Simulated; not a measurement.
## Rb3N (model cell, started as BiF3 type), mode at Γ of 85.4i cm⁻¹, pattern of space group no. 160: energy from the parent against largest atomic shift, fitted and tested on a withheld row

System: Rb3N (model cell, started as BiF3 type), mode at Γ of 85.4i cm⁻¹, pattern of space group no. 160, 1 N and 3 Rb in the cell. Cell as run: a = 5.352, b = 5.352, c = 5.352 Å, angles 60.0, 60.0, 60.0°, 4 atoms. From the study “Rb3N (model cell, started as BiF3 type): following an unstable mode”.

Method: DFT PBEsol, scalar-relativistic, plane waves, PAW. Settings shared by all rows: cutoff 420 eV, 8×8×8 k-mesh, Methfessel-Paxton occupations, smearing width 0.15 eV. Each path keeps the symmetry of its pattern, so a lower phase may lie along a pattern not tried. The volume moved by more than a tenth on the k mesh of the start, so the energy gain is rough. A phonon run warned that its eigensolver left some bands unconverged in a pass. The starting cell was built on a prototype and not taken from a measurement, so the phase need not exist.

Computed values, one withheld:

```
largest atomic shift (Å)  energy from the parent (meV/atom)
                       0                              0.000
                    0.04                             -0.083
                    0.08                             -0.330
                    0.14                             -0.985
                    0.22                             -2.301
                    0.32                                  ?
                    0.45                             -6.502
                     0.6                             -5.515
```

Q: What energy from the parent should the row at largest atomic shift = 0.32 Å hold? Fit a suitable law to the other rows.

**Law.** Measured from the parent, where it is zero, the energy is expanded in even powers of the amplitude, as for a mode whose two signs are alike. In symbols, E = c2 u² + c4 u⁴ + c6 u⁶, with energy from the parent in meV/atom.

**Fit.** Least squares on 6 rows gives c2 = -52.1696, c4 = 94.8279 and c6 = 20.927.

```
largest atomic shift (Å)  computed      fit  computed − fit
                    0.04    -0.083  -0.0832          0.0002
                    0.08    -0.330  -0.3300          0.0000
                    0.14    -0.985  -0.9859          0.0009
                    0.22    -2.301  -2.3005         -0.0005
                    0.45    -6.502  -6.5020          0.0000
                     0.6    -5.515  -5.5150          0.0000
```

The quadratic term is negative, so the parent is unstable along this mode; the fit's minimum lies at u = 0.504 Å, 6.79 meV/atom down.

**Prediction.** At largest atomic shift = 0.32 Å the law predicts -4.3254 meV/atom. The computed value is -4.330 meV/atom, 0.0046 below the prediction (0.1 % of it). The row lies between fitted rows, so this is an interpolation. The miss is 10 times the rms residual of the fit, 0.0004.

Wall times in the study that this comes from, which may hold more runs than are used here (PBEsol, Rb3N, cutoff 420 eV), all on 4 threads of Intel Xeon 6975P-C (Granite Rapids), shared host:

| run | atoms | k-mesh | q-mesh | runs | wall time |
| --- | --- | --- | --- | --- | --- |
| SCF | 4 | 4×4×4 | – | 1 | 0.34 s |
| cell relaxation | 4 | 6×6×6 | – | 1 | 2.6 s |
| cell relaxation | 4 | 8×8×8 | – | 4 | 2.1 s to 3.8 min each |
| DFPT phonons | 4 | 8×8×8 | 2×2×2 | 1 | 50 s |
| SCF | 8 | 6×6×4 | – | 24 | 2 to 5.7 s each |
| cell relaxation | 8 | 6×6×4 | – | 3 | 2.9 to 4.3 min each |
| DFPT phonons | 8 | 6×6×4 | – | 3 | 2.1 to 4.6 min each |
| SCF | 4 | 8×8×8 | – | 17 | 0.61 to 4.2 s each |
| DFPT phonons | 4 | 8×8×8 | – | 1 | 99 s |

[Logs are printed without paths, hosts, clocks, repeated set-up lines and the standing remarks that a program may print on its own settings, such as how far it seeks lower states.]

[Hosts, paths, dates, database ids (printed as entryN), source tags and the programs' standing remarks are cut or masked in the printed files.]
